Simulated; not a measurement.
# Thickness series of a TaN/AlN/TaC junction, part 6 of 7

Wanted: T(E), the conductance and its decay constant for TaN/AlN/TaC. The lower electrode is TaN rock salt(111), the upper one TaC rock salt(111); the barrier is AlN zinc blende(111) (whole bilayers). In the first transport cell, after relaxation, the nearest pair of electrode and barrier is Ta–N at 2.06 Å, along the normal, at the lower face and C–Al at 1.99 Å, along the normal, at the upper one. All share a net of side 3.118 Å, which strains the lower electrode by -0.2 %, the upper one by -1.6 % and the barrier by +0.2 %, against typed lattice constants near PBE's. The first steps treat the bulk electrodes alone.

PBE DFT, plane waves, PAW files (the session's first sound run).

So far, transmission at the Fermi level (a spin, zone mean): step 5 (T(E) of the junction) 0.00207; step 6 (conductance, atomic planes in the barrier 4, gap between the electrodes 7.2 Å) 0.0276; step 7 (conductance, 36 atoms) 0.00231; step 8 (conductance, atomic planes in the barrier 8, gap between the electrodes 12.29 Å) 2.9e-4; step 10 (conductance on a fine mesh, atomic planes in the barrier 14, gap between the …) 1.3e-6. Also channels of the lower lead: step 5 1.88; step 7 1.85.

### Step 11. Conductance on a fine mesh, atomic planes in the barrier 16, gap between the electrodes 22.45 Å

Level of this step: PBE DFT, plane waves, PAW files; ballistic transmission by layer matching between semi-infinite leads.

System of this step: TaN/AlN/TaC. The cell holds 46 atoms: 15 Ta, 15 N, 8 Al and 8 C. Cell: a = 3.118 Å, b = 3.118 Å, c = 72.466 Å, α = 90.0°, β = 90.0°, γ = 120.0°. Regions: left electrode, 15 atoms (8 Ta and 7 N); barrier, 16 atoms (8 N and 8 Al); right electrode, 15 atoms (8 C and 7 Ta). Vacuum lies along c.

Barrier layers are added or taken out in the middle, and the relaxed faces stay.

input.yaml

```yaml
crystal:
  lattice:
    - [3.118, 0.0, 0.0]
    - [-1.559, 2.700267209, 0.0]
    - [0.0, 0.0, 72.4664914722]
  atoms:
    - { symbol: Ta, position: [0.33333333, 0.66666667, 0.0965963697] }
    - { symbol: "N", position: [0.66666667, 0.33333333, 0.1142161037] }
    - { symbol: Ta, position: [0.0, 0.0, 0.1318358376] }
    - { symbol: "N", position: [0.33333333, 0.66666667, 0.1494555716] }
    - { symbol: Ta, position: [0.66666667, 0.33333333, 0.1670753056] }
    - { symbol: "N", position: [0.0, 0.0, 0.1846950396] }
    - { symbol: Ta, position: [0.33333333, 0.66666667, 0.2023147735] }
    - { symbol: "N", position: [0.66666667, 0.33333333, 0.2199345075] }
    - { symbol: Ta, position: [0.0, 0.0, 0.2375542415] }
    - { symbol: "N", position: [0.33333333, 0.66666667, 0.2551739755] }
    - { symbol: Ta, position: [0.66666667, 0.33333333, 0.2727937095] }
    - { symbol: "N", position: [0.0, 0.0, 0.2904134434] }
    - { symbol: Ta, position: [0.33333333, 0.66666667, 0.3080331774] }
    - { symbol: "N", position: [0.66666667, 0.33333333, 0.3256529114] }
    - { symbol: Ta, position: [0.0, 0.0, 0.3444436909] }
    - { symbol: "N", position: [0.0, 0.0, 0.3728311845] }
    - { symbol: Al, position: [0.33333333, 0.66666667, 0.3812019326] }
    - { symbol: "N", position: [0.33333333, 0.66666667, 0.407322689] }
    - { symbol: Al, position: [0.66666667, 0.33333333, 0.416348365] }
    - { symbol: "N", position: [0.66666667, 0.33333333, 0.4423846742] }
    - { symbol: Al, position: [0.0, 0.0, 0.4514103502] }
    - { symbol: "N", position: [0.0, 0.0, 0.4774466593] }
    - { symbol: Al, position: [0.33333333, 0.66666667, 0.4864723353] }
    - { symbol: "N", position: [0.33333333, 0.66666667, 0.5125086445] }
    - { symbol: Al, position: [0.66666667, 0.33333333, 0.5215343205] }
    - { symbol: "N", position: [0.66666667, 0.33333333, 0.5475706297] }
    - { symbol: Al, position: [0.0, 0.0, 0.5565963057] }
    - { symbol: "N", position: [0.0, 0.0, 0.5826326148] }
    - { symbol: Al, position: [0.33333333, 0.66666667, 0.5916582908] }
    - { symbol: "N", position: [0.33333333, 0.66666667, 0.6176946] }
    - { symbol: Al, position: [0.66666667, 0.33333333, 0.6267741361] }
    - { symbol: C, position: [0.66666667, 0.33333333, 0.6542210179] }
    - { symbol: Ta, position: [0.0, 0.0, 0.6691361447] }
    - { symbol: C, position: [0.33333333, 0.66666667, 0.6871567205] }
    - { symbol: Ta, position: [0.66666667, 0.33333333, 0.7051772963] }
    - { symbol: C, position: [0.0, 0.0, 0.7231978722] }
    - { symbol: Ta, position: [0.33333333, 0.66666667, 0.741218448] }
    - { symbol: C, position: [0.66666667, 0.33333333, 0.7592390238] }
    - { symbol: Ta, position: [0.0, 0.0, 0.7772595996] }
    - { symbol: C, position: [0.33333333, 0.66666667, 0.7952801754] }
    - { symbol: Ta, position: [0.66666667, 0.33333333, 0.8133007512] }
    - { symbol: C, position: [0.0, 0.0, 0.8313213271] }
    - { symbol: Ta, position: [0.33333333, 0.66666667, 0.8493419029] }
    - { symbol: C, position: [0.66666667, 0.33333333, 0.8673624787] }
    - { symbol: Ta, position: [0.0, 0.0, 0.8853830545] }
    - { symbol: C, position: [0.33333333, 0.66666667, 0.9034036303] }
kpoints:
  mp_grid: { grid: [12, 12, 1] }
scf:
  occupations: { method: fermi_dirac, width: 0.1 }
  max_iter: 150
hamiltonian:
  xc: pbe
output:
  transmission:
    kmesh: [30, 30]
    e_range: [-0.26, 0.27]
    de: 0.0375
    leads: [[6, 8], [38, 40]]
```

The run is started by

```console
$ dft run input.yaml --threads 4 --pin off --max-ram 12288MiB --backend cpu --events-out ev --progress --plain --runs-dir out
```

Numbers of over 12 decimals in the logs are rounded to 6 here.

Output:

```text
[...]
Crystal: 46 atoms, lattice volume = 610.127 Å³
Basis set: ecut = 420 eV, 11859 PW (Γ)
Bands: 209, of which v1, the nominal top of the filled ones, is band 163 counted from 1 (162 counted from 0)
Symmetry: 6 space group operations
[...]
k-points: 19 of 144 (time reversal used)
[...]
channels       : 1.846667e0 a spin
[...]
slowest decay  : 0.0274 /Å at (0.3333, 0.3333)
[...]
filled         : 19.0 meV under the level at which it is neutral
    channels       : 1.233333e0 a spin
[...]
slowest decay  : 0.1462 /Å at (0.3333, 0.3000)
  junction   : crystal 0 to crystal 1, 17.09 to 56.20 Å
    transmission   : 2.048137e-7 a spin
[...]
resistance     : 5.2291e3 Ω µm² beyond half of each lead's own
[key lines of the parts left out:]
SCF converged after 12 iterations
Free energy (F): -161086.478295 eV
Fermi energy:    12.316830 eV
```

Run time: 5.1 min. Hardware: 4 threads of Intel Xeon Platinum 8259CL at 2.50GHz (Skylake/Cascade Lake), shared host; peak memory 3.6 GiB; 18 min of CPU time.

One spin. The transmission, zone mean by energy, zero at the Fermi level:

```
energy (eV)  transmission, zone mean
     -0.260                   1.4e-7
     -0.223                   1.4e-7
     -0.185                   1.5e-7
     -0.147                   1.6e-7
     -0.110                   1.7e-7
     -0.072                   1.9e-7
     -0.035                   2.0e-7
      0.003                   2.0e-7
      0.040                   2.2e-7
      0.077                   2.4e-7
      0.115                   2.7e-7
      0.152                   3.2e-7
      0.190                   3.2e-7
      0.228                   2.3e-7
      0.265                   1.9e-7
```

G = 1.9e8 S/m² (1/G = 5229 Ω µm²), 0.16 times the step before of this kind. The largest error estimate is 27 %, from the mesh across the current. In the worse lead the potential repeats within 18 meV, which the program lets pass, though it still puts 15 % of error on the junction's conductance through them.

### Step 12. Conductance on a fine mesh, atomic planes in the barrier 18, gap between the electrodes 24.99 Å

System of this step: TaN/AlN/TaC. The cell holds 48 atoms: 15 Ta, 16 N, 9 Al and 8 C. Its edges and angles: a = 3.118 Å, b = 3.118 Å, c = 75.007 Å, α = 90.0°, β = 90.0°, γ = 120.0°. Regions: left electrode, 15 atoms (8 Ta and 7 N); barrier, 18 atoms (9 N and 9 Al); right electrode, 15 atoms (8 C and 7 Ta). Vacuum lies along c.

Barrier layers are added or taken out in the middle, and the relaxed faces stay.

input.yaml

```yaml
crystal:
  lattice:
    - [3.118, 0.0, 0.0]
    - [-1.559, 2.700267209, 0.0]
    - [0.0, 0.0, 75.0073105213]
  atoms:
    - { symbol: Ta, position: [0.33333333, 0.66666667, 0.0933242367] }
    - { symbol: "N", position: [0.66666667, 0.33333333, 0.1103471148] }
    - { symbol: Ta, position: [0.0, 0.0, 0.1273699928] }
    - { symbol: "N", position: [0.33333333, 0.66666667, 0.1443928709] }
    - { symbol: Ta, position: [0.66666667, 0.33333333, 0.161415749] }
    - { symbol: "N", position: [0.0, 0.0, 0.1784386271] }
    - { symbol: Ta, position: [0.33333333, 0.66666667, 0.1954615052] }
    - { symbol: "N", position: [0.66666667, 0.33333333, 0.2124843832] }
    - { symbol: Ta, position: [0.0, 0.0, 0.2295072613] }
    - { symbol: "N", position: [0.33333333, 0.66666667, 0.2465301394] }
    - { symbol: Ta, position: [0.66666667, 0.33333333, 0.2635530175] }
    - { symbol: "N", position: [0.0, 0.0, 0.2805758955] }
    - { symbol: Ta, position: [0.33333333, 0.66666667, 0.2975987736] }
    - { symbol: "N", position: [0.66666667, 0.33333333, 0.3146216517] }
    - { symbol: Ta, position: [0.0, 0.0, 0.332775907] }
    - { symbol: "N", position: [0.0, 0.0, 0.3602017946] }
    - { symbol: Al, position: [0.33333333, 0.66666667, 0.3682889896] }
    - { symbol: "N", position: [0.33333333, 0.66666667, 0.393524924] }
    - { symbol: Al, position: [0.66666667, 0.33333333, 0.4022448616] }
    - { symbol: "N", position: [0.66666667, 0.33333333, 0.4273992094] }
    - { symbol: Al, position: [0.0, 0.0, 0.4361191471] }
    - { symbol: "N", position: [0.0, 0.0, 0.4612734949] }
    - { symbol: Al, position: [0.33333333, 0.66666667, 0.4699934326] }
    - { symbol: "N", position: [0.33333333, 0.66666667, 0.4951477804] }
    - { symbol: Al, position: [0.66666667, 0.33333333, 0.503867718] }
    - { symbol: "N", position: [0.66666667, 0.33333333, 0.5290220658] }
    - { symbol: Al, position: [0.0, 0.0, 0.5377420035] }
    - { symbol: "N", position: [0.0, 0.0, 0.5628963513] }
    - { symbol: Al, position: [0.33333333, 0.66666667, 0.571616289] }
    - { symbol: "N", position: [0.33333333, 0.66666667, 0.5967706368] }
    - { symbol: Al, position: [0.66666667, 0.33333333, 0.6054905745] }
    - { symbol: "N", position: [0.66666667, 0.33333333, 0.6306449223] }
    - { symbol: Al, position: [0.0, 0.0, 0.6394168955] }
    - { symbol: C, position: [0.0, 0.0, 0.6659340338] }
    - { symbol: Ta, position: [0.33333333, 0.66666667, 0.6803439214] }
    - { symbol: C, position: [0.66666667, 0.33333333, 0.6977540631] }
    - { symbol: Ta, position: [0.0, 0.0, 0.7151642048] }
    - { symbol: C, position: [0.33333333, 0.66666667, 0.7325743465] }
    - { symbol: Ta, position: [0.66666667, 0.33333333, 0.7499844881] }
    - { symbol: C, position: [0.0, 0.0, 0.7673946298] }
    - { symbol: Ta, position: [0.33333333, 0.66666667, 0.7848047715] }
    - { symbol: C, position: [0.66666667, 0.33333333, 0.8022149132] }
    - { symbol: Ta, position: [0.0, 0.0, 0.8196250549] }
    - { symbol: C, position: [0.33333333, 0.66666667, 0.8370351966] }
    - { symbol: Ta, position: [0.66666667, 0.33333333, 0.8544453383] }
    - { symbol: C, position: [0.0, 0.0, 0.8718554799] }
    - { symbol: Ta, position: [0.33333333, 0.66666667, 0.8892656216] }
    - { symbol: C, position: [0.66666667, 0.33333333, 0.9066757633] }
kpoints:
  mp_grid: { grid: [12, 12, 1] }
scf:
  occupations: { method: fermi_dirac, width: 0.1 }
  max_iter: 150
hamiltonian:
  xc: pbe
output:
  transmission:
    kmesh: [30, 30]
    e_range: [-0.26, 0.27]
    de: 0.0375
    leads: [[6, 8], [40, 42]]
```

Output:

```text
[...]
Crystal: 48 atoms, lattice volume = 631.519 Å³
Basis set: ecut = 420 eV, 12275 PW (Γ)
Bands: 215, of which v1, the nominal top of the filled ones, is band 167 counted from 1 (166 counted from 0)
Symmetry: 6 space group operations
[...]
k-points: 19 of 144 (time reversal used)
[...]
channels       : 1.846667e0 a spin
[...]
slowest decay  : 0.0274 /Å at (0.3333, 0.3333)
[...]
filled         : 19.0 meV under the level at which it is neutral
    channels       : 1.233333e0 a spin
[...]
slowest decay  : 0.1462 /Å at (0.3333, 0.3000)
  junction   : crystal 0 to crystal 1, 17.09 to 58.74 Å
    transmission   : 4.815604e-8 a spin
[...]
resistance     : 2.2499e4 Ω µm² beyond half of each lead's own
[key lines of the parts left out:]
SCF converged after 12 iterations
Free energy (F): -162010.685326 eV
Fermi energy:    12.184042 eV
```

It took 4.9 min on 4 threads; peak memory 3.9 GiB; 18 min of CPU time.

G = 4.4e7 S/m² (1/G = 22499 Ω µm²), 0.23 times the step before of this kind. The largest error estimate is 28 %, from the mesh across the current. In the worse lead the potential repeats within 18 meV, which the program lets pass, though it still puts 11 % of error on the junction's conductance through them.

### Step 13. Side by side

Times are for 4 threads of Intel Xeon Platinum 8259CL at 2.50GHz (Skylake/Cascade Lake), shared host. The runs compared:

```
no.  gap between the electrodes (Å)  junction conductance (S/m²)  resistance-area product beyond the leads (Ω um²)     time  memory (GiB)
  1                             7.2                      2.52e13                                           0.03891  3.7 min           2.5
  2                            9.74                      2.14e12                                            0.4663  3.9 min           2.7
  3                           12.29                      2.81e11                                             3.563  3.9 min           2.9
  4                           17.37                       5.30e9                                             188.8  4.2 min           3.3
  5                           19.91                       1.19e9                                             840.3  4.6 min           3.5
  6                           22.45                       1.91e8                                              5229  5.1 min           3.6
  7                           24.99                     44447000                                             22499  4.9 min           3.9
```

The runs together. Table of transmission, zone mean by energy, zero at the Fermi level:

```
energy (eV)     7.2     9.74   12.29   19.91   22.45   24.99
     -0.260  0.0153  0.00210  1.3e-4  6.3e-7  1.4e-7  2.8e-8
     -0.223  0.0167  0.00237  1.4e-4  7.0e-7  1.4e-7  3.0e-8
     -0.185  0.0189  0.00272  1.6e-4  7.7e-7  1.5e-7  3.2e-8
     -0.147  0.0208  0.00282  1.8e-4  8.7e-7  1.6e-7  3.5e-8
     -0.110  0.0210  0.00243  2.0e-4  9.9e-7  1.7e-7  3.8e-8
     -0.072  0.0247  0.00243  2.4e-4  1.1e-6  1.9e-7  4.3e-8
     -0.035  0.0257  0.00240  2.7e-4  1.2e-6  2.0e-7  4.5e-8
      0.003  0.0276  0.00231  2.9e-4  1.3e-6  2.0e-7  4.8e-8
      0.040  0.0285  0.00218  3.4e-4  1.4e-6  2.2e-7  5.2e-8
      0.077  0.0319  0.00232  4.2e-4  1.5e-6  2.4e-7  5.6e-8
      0.115  0.0375  0.00249  5.3e-4  1.5e-6  2.7e-7  5.8e-8
      0.152  0.0432  0.00247  6.4e-4  1.4e-6  3.2e-7  5.6e-8
      0.190  0.0435  0.00235  7.1e-4  1.1e-6  3.2e-7  4.9e-8
      0.228  0.0439  0.00186  4.7e-4  9.3e-7  2.3e-7  4.3e-8
      0.265  0.0349  0.00130  2.9e-4  8.1e-7  1.9e-7  3.8e-8
```

### Step 14. Fit against thickness

This step: Fit of the logarithm of the conductance against the barrier's thickness, from PBE DFT, plane waves, PAW files.

No new run: the logarithm is fitted against the thickness.

Numbers from this step:

- decay constant of the conductance: 0.74 Å⁻¹
- r.m.s. misfit of ln G: 0.31

From the end points alone, β = ln(2.52e+13 / 4.44e+07) / 17.79 Å = 13.25 / 17.79 Å = 0.74 Å⁻¹.

### Step 15. The same cell, other settings, 36 atoms

This step: PBE DFT, plane waves, PAW files; ballistic transmission by layer matching between semi-infinite leads; changed: output.transmission.kmesh = [3, 3].

System of this step: TaN/AlN/TaC. The cell holds 36 atoms: 15 Ta, 10 N, 3 Al and 8 C. Cell: a = 3.118 Å, b = 3.118 Å, c = 59.762 Å, α = 90.0°, β = 90.0°, γ = 120.0°. Regions: left electrode, 15 atoms (8 Ta and 7 N); barrier, 6 atoms (3 N and 3 Al); right electrode, 15 atoms (8 C and 7 Ta). Vacuum lies along c.

It is meant to test whether the mesh across the current is converged. Where the input is shown as a difference, that is against the step before, not the twin.

input.yaml

```yaml
crystal:
  lattice:
    - [3.118, 0.0, 0.0]
    - [-1.559, 2.700267209, 0.0]
    - [0.0, 0.0, 59.7623962271]
  atoms:
    - { symbol: Ta, position: [0.33333333, 0.66666667, 0.1171305109] }
    - { symbol: "N", position: [0.66666667, 0.33333333, 0.1384957904] }
    - { symbol: Ta, position: [0.0, 0.0, 0.15986107] }
    - { symbol: "N", position: [0.33333333, 0.66666667, 0.1812263495] }
    - { symbol: Ta, position: [0.66666667, 0.33333333, 0.2025916291] }
    - { symbol: "N", position: [0.0, 0.0, 0.2239569086] }
    - { symbol: Ta, position: [0.33333333, 0.66666667, 0.2453221882] }
    - { symbol: "N", position: [0.66666667, 0.33333333, 0.2666874677] }
    - { symbol: Ta, position: [0.0, 0.0, 0.2880527473] }
    - { symbol: "N", position: [0.33333333, 0.66666667, 0.3094180268] }
    - { symbol: Ta, position: [0.66666667, 0.33333333, 0.3307833064] }
    - { symbol: "N", position: [0.0, 0.0, 0.3521485859] }
    - { symbol: Ta, position: [0.33333333, 0.66666667, 0.3735138655] }
    - { symbol: "N", position: [0.66666667, 0.33333333, 0.394879145] }
    - { symbol: Ta, position: [0.0, 0.0, 0.4176644071] }
    - { symbol: "N", position: [0.0, 0.0, 0.4520864216] }
    - { symbol: Al, position: [0.33333333, 0.66666667, 0.462236596] }
    - { symbol: "N", position: [0.33333333, 0.66666667, 0.4939100175] }
    - { symbol: Al, position: [0.66666667, 0.33333333, 0.5048543423] }
    - { symbol: "N", position: [0.66666667, 0.33333333, 0.5364253651] }
    - { symbol: Al, position: [0.0, 0.0, 0.5474349994] }
    - { symbol: C, position: [0.0, 0.0, 0.5807164498] }
    - { symbol: Ta, position: [0.33333333, 0.66666667, 0.5988021856] }
    - { symbol: C, position: [0.66666667, 0.33333333, 0.6206535167] }
    - { symbol: Ta, position: [0.0, 0.0, 0.6425048477] }
    - { symbol: C, position: [0.33333333, 0.66666667, 0.6643561787] }
    - { symbol: Ta, position: [0.66666667, 0.33333333, 0.6862075098] }
    - { symbol: C, position: [0.0, 0.0, 0.7080588408] }
    - { symbol: Ta, position: [0.33333333, 0.66666667, 0.7299101719] }
    - { symbol: C, position: [0.66666667, 0.33333333, 0.7517615029] }
    - { symbol: Ta, position: [0.0, 0.0, 0.7736128339] }
    - { symbol: C, position: [0.33333333, 0.66666667, 0.795464165] }
    - { symbol: Ta, position: [0.66666667, 0.33333333, 0.817315496] }
    - { symbol: C, position: [0.0, 0.0, 0.8391668271] }
    - { symbol: Ta, position: [0.33333333, 0.66666667, 0.8610181581] }
    - { symbol: C, position: [0.66666667, 0.33333333, 0.8828694891] }
kpoints:
  mp_grid: { grid: [12, 12, 1] }
scf:
  occupations: { method: fermi_dirac, width: 0.1 }
  max_iter: 150
hamiltonian:
  xc: pbe
output:
  transmission:
    kmesh: [3, 3]
    e_range: [-2, 3]
    de: 0.1
    leads: [[6, 8], [28, 30]]
  dos: { projected: true, e_range: [-6, 5], de: 0.05 }
  write_potential: true
  write_density: true
  volumetric_format: npy
```

Output:

```text
[...]
Crystal: 36 atoms, lattice volume = 503.166 Å³
Basis set: ecut = 420 eV, 9763 PW (Γ)
Bands: 179, of which v1, the nominal top of the filled ones, is band 143 counted from 1 (142 counted from 0)
Symmetry: 6 space group operations
[...]
k-points: 19 of 144 (time reversal used)
[...]
SCF iter   1: F=—  HF=-156466.032977 eV  |F-HF|=—  |Δ(HF+E_count)|=         —  Δρ=1.42e-2  dr2=6.34e1  ethr=1.77e-3  ⟨swp⟩=8.0  Hψ=16309  notcnv=0  defer=13
[...]
SCF iter  10: F=-156465.442704 eV  HF=-156465.442704 eV  |F-HF|=8.44e-9  |Δ(HF+E_count)|=   6.05e-9  Δρ=9.51e-7  dr2=1.26e-8  ethr=3.50e-11  ⟨swp⟩=12.8  Hψ=10524  notcnv=0
SCF 1 converged in 10 iterations: F = -156465.442704 eV  dr2 = 1.26e-8
[...]
transmission: 16 of 159 steps passed
transmission: 32 of 159 steps passed
[...]
transmission: 159 of 159 steps passed
[...]
SCF converged after 10 iterations
Free energy (F): -156465.442704 eV
[...]
Internal energy: -156464.991413 eV  (E = F + TS)
E sigma→0 (E₀):  -156465.217059 eV
Entropy (-TS):   -0.451291 eV (-12.536 meV/atom)
Fermi energy:    13.151740 eV
[...]
--- Band table (eV; the first three rows and the last of 19) ---
  k-point 0: bands = [... 139 lower, 12.1730, 12.6349, 12.7163, 12.7915, 12.7915, 12.8480, 12.8480, 12.8862, ... 32 higher]
  k-point 1: bands = [... 139 lower, 12.3162, 12.3793, 12.4099, 12.4454, 12.6350, 12.8828, 12.9666, 13.0140, ... 32 higher]
  k-point 2: bands = [... 139 lower, 12.3696, 12.3860, 12.5108, 12.6524, 12.8914, 12.9660, 12.9939, 13.0634, ... 32 higher]
  k-point 18: bands = [... 139 lower, 12.8875, 12.9302, 13.3077, 13.6389, 13.6850, 13.8186, 14.1157, 14.1168, ... 32 higher]
--- Transmission ---
  basis      : 73 plane waves across, 53 finite elements along
  points     : 3, standing for a mesh of 3 x 3
[...]
channels       : 1.000000e0 a spin
[...]
slowest decay  : 0.0270 /Å at (0.3333, 0.3333)
[...]
channels       : 1.000000e0 a spin
[...]
slowest decay  : 0.3023 /Å at (0.3333, 0.3333)
  junction   : crystal 0 to crystal 1, 17.09 to 43.50 Å
    transmission   : 6.364064e-3 a spin
[...]
```

Elapsed: 100 s, on 4 threads; peak memory 3.2 GiB; 6.5 min of CPU time.

Residual by cycle:

cycle, log10 residual and a bar from the least value:
```
        1        1.8 ##############################
        2        1.4 #############################
        3       -0.7 ######################
        4       -2.2 ##################
        5       -3.2 ##############
        6       -4.1 ############
        7       -4.9 #########
        8       -5.7 #######
        9       -6.8 ###
       10       -7.9
```

The run finished with changed settings (output.transmission.kmesh = [3, 3]); it serves as a test.

The transmission at the Fermi level, both spins, is 0.0127 against 0.00414 in the twin: a factor of 3.1, at 0.64 times the CPU time.

The two runs compared:

```
                                           quantity   this run  sound run  difference
transmission at the Fermi level (a spin, zone mean)  0.0063641  0.0020711     0.00429
                         channels of the lower lead          1      1.875      -0.875
                         channels of the upper lead          1     1.2083      -0.208
```

The two runs differ clearly in the transmission at the Fermi level (a spin, zone mean): 0.00636 against 0.00207.

(Part 6 of 7 ends here.)

[Logs are printed without paths, hosts, clocks, repeated set-up lines and the standing remarks that a program may print on its own settings, such as how far it seeks lower states.]

[Hosts, paths, dates, database ids (printed as entryN), source tags and the programs' standing remarks are cut or masked in the printed files.]
